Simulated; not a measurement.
# What other settings do to the phonons of LaN (model cell, started as zinc blende)

Which inputs matter for the phonons of LaN (model cell, started as zinc blende), and which break the run?

Calculated with an electronic-structure code; DFT LDA, scalar-relativistic, plane waves, PAW.

Most raw output is cut from this account.

The structure was built from a prototype and need not be the compound's stable phase.

### Step 1. Set-up

Symmetry: F-43m, No. 216, cubic system. Conventional cell: a = 5.505 Å, b = 5.505 Å, c = 5.505 Å, α = 90.00°, β = 90.00°, γ = 90.00°. Nearest to La lie 4 N at 2.38 Å. Nearest to N lie 4 La at 2.38 Å. Farther neighbours and most contacts between anions are not listed.

Coordinates:

```cif
data_structure
_symmetry_space_group_name_H-M 'P 1'
_symmetry_Int_Tables_number 1
_cell_length_a 3.8928
_cell_length_b 3.8928
_cell_length_c 3.8928
_cell_angle_alpha 60.000
_cell_angle_beta 60.000
_cell_angle_gamma 60.000
_cell_volume 41.71
loop_
_atom_site_label
_atom_site_type_symbol
_atom_site_fract_x
_atom_site_fract_y
_atom_site_fract_z
_atom_site_occupancy
La1 La 0.00000 0.00000 0.00000 1
N2 N 0.25000 0.25000 0.25000 1
```

### Step 2. Phonons on a q mesh

The cell comes from relaxations at this level that are not shown. Stability and thermal properties need the whole zone. Linear response on a 4×4×4 q mesh gives force constants as far as a supercell of that size would.

File input.yaml:

```yaml
crystal:
  lattice:
    - [0.0, 2.7526580406, 2.7526580406]
    - [2.7526580406, 0.0, 2.7526580406]
    - [2.7526580406, 2.7526580406, 0.0]
  atoms:
    - { symbol: La, position: [0.0, 0.0, 0.0] }
    - { symbol: "N", position: [0.25, 0.25, 0.25] }
kpoints:
  mp_grid: { grid: [8, 8, 8] }
hamiltonian:
  xc: lda
scf:
  occupations: { method: fixed }
output:
  eigenvalues: true
phonons:
  method: dfpt
  dielectric: true
  rigid_motions: translations
  raman: true
  qmesh: [4, 4, 4]
  temperatures: { t_max: 1000, t_step: 50 }
  qpath:
    path:
      - [[0.0, 0.0, 0.0], [-0.5, -0.5, 0.0], [-0.375, -0.375, 0.25]]
      - [[-0.375, 0.0, 0.375], [0.0, 0.0, 0.0], [0.0, 0.0, 0.5], [-0.5, -0.25, 0.25], [-0.5, -0.5, 0.0]]
    npoints: 10
```

On the command line:

```bash
> dft run input.yaml --threads 4 --pin off --max-ram 7168MiB --backend cpu --events-out ev --progress --plain --runs-dir out
```

Wall time 4.7 min (4 threads of Arm Neoverse V2, shared host); peak memory 1.2 GiB; 8.5 min of CPU time.

This step gave:

```
gap on the k-mesh                                       : 1.019 eV
volume per atom                                         : 20.86 Å³
sum-rule residual before enforcement                    : 4.07e-4 eV/Å²
miss of the charge sum rule                             : 2.95e-4 e
estimated error of the dielectric tensor                : 0.02469
estimated error of the Born charges                     : 0.01188 e
lowest frequency on the path                            : 0 cm⁻¹
point group                                             : -43m
highest frequency on the path or at a solved wavevector : 530.6 cm⁻¹
mean frequency                                          : 253.8 cm⁻¹
Debye temperature (second moment)                       : 554 K
logarithmic mean frequency                              : 198.6 cm⁻¹
highest optical mode at the zone centre (no LO-TO term) : 357.5 cm⁻¹
lowest optical zone-centre mode                         : 357.5 cm⁻¹
mean high-frequency dielectric constant                 : 8.630
largest Born charge (third of the trace)                : 3.705 e
```

Frequencies (cm⁻¹) solved at each irreducible wavevector; negative means imaginary. Frequencies by wavevector, by row:

```
q in reciprocal lattice units  star  mode 1  mode 2  mode 3  mode 4  mode 5  mode 6
                        0 0 0     1       0       0       0   357.5   357.5   357.5
                     0 0 0.25     8    39.5    39.5   121.3   348.7   348.7   520.3
                     0 0 -0.5     4    58.5    58.5   189.9   336.7   336.7     506
                  0 0.25 0.25     6    66.6    66.6   121.8   334.3   334.3   529.1
                  0 0.25 -0.5    24    85.5   121.3   172.7   319.8   344.9     512
                 0 0.25 -0.25    12    63.9   120.8   156.1   337.7   355.5   508.6
                  0 -0.5 -0.5     3   107.9   107.9   183.6   298.1   298.1   528.8
              0.25 -0.5 -0.25     6   131.2   134.5   166.9   308.1   363.2   502.8
```

Symmetry leaves 8 wavevectors to solve. The lowest mode among them, the acoustic zeros apart, lies at q = (0, 0, 0.25) and is real, 39.5 cm⁻¹.

### Step 3. Test: response accuracy high

The change under test: response accuracy high. The key sets when the response loops end. Against the base run the input also has a 2×2×2 q mesh and no Raman tensors.

Edit input.yaml of step 2 so:

```diff
@@ -20,4 +20,3 @@
   rigid_motions: translations
-  raman: true
-  qmesh: [4, 4, 4]
+  qmesh: [2, 2, 2]
   temperatures: { t_max: 1000, t_step: 50 }
@@ -28 +27,2 @@
     npoints: 10
+  response_accuracy: high
```

Run time: 71 s. Hardware: 4 threads; peak memory 0.59 GiB.

Numbers from this step:

```
sum-rule residual before enforcement                       : 4.12e-4 eV/Å²
miss of the charge sum rule                                : 1.20e-4 e
estimated error of the dielectric tensor                   : 0.02443
estimated error of the Born charges                        : 0.01178 e
highest frequency on the path or at a solved wavevector    : 528.8 cm⁻¹
mean frequency                                             : 253.1 cm⁻¹
Debye temperature (second moment)                          : 548 K
logarithmic mean frequency                                 : 201.3 cm⁻¹
lowest mode on the q mesh (acoustic modes at Γ apart)      : 58.48 cm⁻¹
zero-point energy per atom                                 : 47.08 meV
heat capacity at 300 K                                     : 21.46 J/(mol atoms K)
vibrational entropy at 300 K                               : 27.73 J/(mol atoms K)
edges of the widest gap between branches, on path and mesh : 190, 298.1 cm⁻¹
```

Frequencies (cm⁻¹) solved at each irreducible wavevector; negative means imaginary. Frequencies by wavevector, by row:

```
q in reciprocal lattice units  star  mode 1  mode 2  mode 3  mode 4  mode 5  mode 6
                        0 0 0     1       0       0       0   357.5   357.5   357.5
                     0 0 -0.5     4    58.5    58.5   189.9   336.7   336.7     506
                  0 -0.5 -0.5     3   107.9   107.9   183.6   298.1   298.1   528.8
```

Without the LO-TO term. Patterns of degenerate modes are one choice out of their space. The modes at Γ (shares of kinetic energy by element, %):

```
mode  frequency (cm⁻¹)  symmetry  La %  N %
   1               0.0  acoustic    91    9
   2               0.0  acoustic    91    9
   3               0.0  acoustic    91    9
   4             357.5        T2     9   91
   5             357.5        T2     9   91
   6             357.5        T2     9   91
```

Displacements in mode 5 (357.5 cm⁻¹), the largest set to 1:
```
La1 -0.10 -0.04 -0.03
N2   1.00  0.41  0.26
```

With response accuracy high the modes at Γ move by less than 0.1 cm⁻¹.

### Step 4. Test: listed wavevectors

The change under test: listed wavevectors. Wavevectors can be solved one by one, with no interpolation. Against the base run the input also has no field response and no Raman tensors.

input.yaml, the sections that differ from step 3:

```yaml
phonons:
  method: dfpt
  qpoints: [[0.5, 0, 0], [0.5, 0.5, 0], [0.25, 0, 0]]
# crystal, kpoints, hamiltonian, scf, output: as in step 3
```

Elapsed: 62 s, on 4 threads; peak memory 0.7 GiB.

This step gave:

| Quantity | Value |
| --- | --- |
| sum-rule residual before enforcement | 6.80e-5 eV/Å² |

Frequencies (cm⁻¹) solved at each listed wavevector; negative means imaginary. Points related by symmetry give equal rows. Frequencies by wavevector, by row:

```
q in reciprocal lattice units  mode 1  mode 2  mode 3  mode 4  mode 5  mode 6
                      0.5 0 0    58.5    58.5   189.9   336.7   336.7     506
                    0.5 0.5 0   107.9   107.9   183.6   298.1   298.1   528.8
                     0.25 0 0    39.5    39.5   121.3   348.7   348.7   520.3
```

Without the LO-TO term. Patterns of degenerate modes are one choice out of their space. Modes at Γ, with each element's share of the kinetic energy:

(Unchanged from step 3.)

Solved one by one, the lowest modes are 58.5 cm⁻¹ at q = (0.5, 0, 0), 107.9 cm⁻¹ at q = (0.5, 0.5, 0) and 39.5 cm⁻¹ at q = (0.25, 0, 0).

### Step 5. Test: a typed displacement of 0.3 Å

The change under test: a typed displacement of 0.3 Å. A short step drowns in force noise and a long one picks up anharmonic terms. Against the base run the input also has finite displacements, to which this key belongs, in place of linear response, in the unit cell, no Raman tensors and a cap on SCF iterations.

input.yaml, the sections that differ from step 4:

```yaml
scf:
  occupations: { method: fixed }
  max_iter: 100
phonons:
  method: fd
  dielectric: true
  rigid_motions: translations
  supercell: [1, 1, 1]
  amplitude: 0.3
# crystal, kpoints, hamiltonian, output: as in step 4
```

Wall time 46 s (4 threads); peak memory 0.48 GiB; 64 s of CPU time.

This step gave:

```
sum-rule residual before enforcement                    : 1.73e-5 eV/Å²
highest optical mode at the zone centre (no LO-TO term) : 358 cm⁻¹
lowest optical zone-centre mode                         : 358 cm⁻¹
mean static dielectric constant                         : 18.56
top of the zone-centre spectrum with the field          : 525.0 cm⁻¹
```

Without the LO-TO term. Patterns of degenerate modes are one choice out of their space. The modes at Γ (shares of kinetic energy by element, %):

```
mode  frequency (cm⁻¹)  symmetry  La %  N %
   1               0.0  acoustic    91    9
   2               0.0  acoustic    91    9
   3               0.0  acoustic    91    9
   4             358.0        T2     9   91
   5             358.0        T2     9   91
   6             358.0        T2     9   91
```

With finite displacements and a typed displacement of 0.3 Å in place of linear response, the modes at Γ move by up to 0.5 cm⁻¹. The program judged the typed step too long and went on with 0.075 Å, as its log says.

### Step 6. Outcome

```
highest optical mode at the zone centre (no LO-TO term), base                          : 357 cm⁻¹
lowest optical zone-centre mode, base                                                  : 357 cm⁻¹
highest optical mode at the zone centre (no LO-TO term), response accuracy high        : 357 cm⁻¹
lowest optical zone-centre mode, response accuracy high                                : 357 cm⁻¹
highest optical mode at the zone centre (no LO-TO term), listed wavevectors            : 357 cm⁻¹
lowest optical zone-centre mode, listed wavevectors                                    : 357 cm⁻¹
highest optical mode at the zone centre (no LO-TO term), a typed displacement of 0.3 Å : 358 cm⁻¹
lowest optical zone-centre mode, a typed displacement of 0.3 Å                         : 358 cm⁻¹
```

What this shows: With response accuracy high the modes at Γ move by less than 0.1 cm⁻¹. Solved one by one, the lowest modes are 58.5 cm⁻¹ at q = (0.5, 0, 0), 107.9 cm⁻¹ at q = (0.5, 0.5, 0) and 39.5 cm⁻¹ at q = (0.25, 0, 0). With finite displacements and a typed displacement of 0.3 Å in place of linear response, the modes at Γ move by up to 0.5 cm⁻¹. The program judged the typed step too long and went on with 0.075 Å, as its log says. The program warns that the interpolation holds no quadrupole term, so branches close to Γ can be off in this crystal. Spin-orbit coupling is left out, which can matter for the heavy elements here. The starting cell was built on a prototype and not taken from a measurement, so the phase need not exist. These are harmonic frequencies at zero temperature: anharmonic shifts, linewidths and thermal expansion are left out.

[Logs are printed without paths, hosts, clocks, repeated set-up lines and the standing remarks that a program may print on its own settings, such as how far it seeks lower states.]

[Hosts, paths, dates, database ids (printed as entryN), source tags and the programs' standing remarks are cut or masked in the printed files.]
